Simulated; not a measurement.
# 1T-CaCl2 5 layers, AA: dipole of the cell against applied field, fitted and tested on a withheld row

System: 1T-CaCl2 5 layers, AA, 10 Cl and 5 Ca in the cell. Cell as run: a = 4.077, b = 4.077, c = 43.802 Å, angles 90.0, 90.0, 120.0°, 15 atoms. From the study “5-layer 1T-CaCl2 (AA) in a perpendicular field”.

Method: plane-wave DFT, PBE-D3(BJ), built-in PAW; response to a field along the normal, atoms held. The program's warnings: xc potential rough in thin density. Semilocal functionals give gaps that are too small, and excitons are not included.

The table, with one value held back:

```csv
applied field (V/Å),dipole of the cell (e·Å)
-0.1,-0.1407
0,0.0000
0.1,?
0.2,0.2814
0.3,0.4221
```

Choose a law, fit it, and give the withheld dipole of the cell (applied field = 0.1 V/Å).

**Law.** In a weak field the induced dipole is proportional to the field, so the points should lie on a straight line whose intercept is the permanent dipole. In symbols, p = c0 + c1 F, with dipole of the cell in e·Å.

**Fit.** Least squares on 4 rows: the means are 0.1 for F and 0.1407 for the value; the sums about the means are Sxx = 0.1 and Sxy = 0.1407. So c1 = Sxy/Sxx = 1.407 and c0 = 0.1407 − c1 × 0.1 = 0.

```csv
applied field (V/Å),computed,fit,computed − fit
-0.1,-0.1407,-0.14070,0.00000
0,0.0000,0.00000,0.00000
0.2,0.2814,0.28140,0.00000
0.3,0.4221,0.42210,0.00000
```

The slope, 1.41 e Å²/V, is the response of the cell; times 14.40 eV Å it is a polarisability volume α of 20.3 Å³. Over the cell's area of 14.39 Å², 4πα/A = 17.7 Å, which in a slab model is d (1 − 1/ε).

**Prediction.** At applied field = 0.1 V/Å the law predicts 0.14070 e·Å. The computed value is 0.1407 e·Å, within one unit of its last digit of the prediction. The row lies between fitted rows, so this is an interpolation. The miss is of the size of the rounding of the printed values.

Wall times in the study that this comes from, which may hold more runs than are used here (PBE-D3(BJ), CaCl2, 15 atoms, k-mesh 12×12×1, cutoff 420 eV), all on 4 threads of Arm Neoverse N1, shared host:

| run | runs | wall time |
| --- | --- | --- |
| SCF, bands and DOS | 1 | 2.3 min |
| SCF and bands | 4 | 2.3 to 2.4 min each |

[Logs are printed without paths, hosts, clocks, repeated set-up lines and the standing remarks that a program may print on its own settings, such as how far it seeks lower states.]

[Hosts, paths, dates, database ids (printed as entryN), source tags and the programs' standing remarks are cut or masked in the printed files.]

[Maps of the electrostatic potential energy from the program leave out the sawtooth potential of an applied field or a dipole correction, so their vacuum need not be flat; planar profiles and work functions include it.]
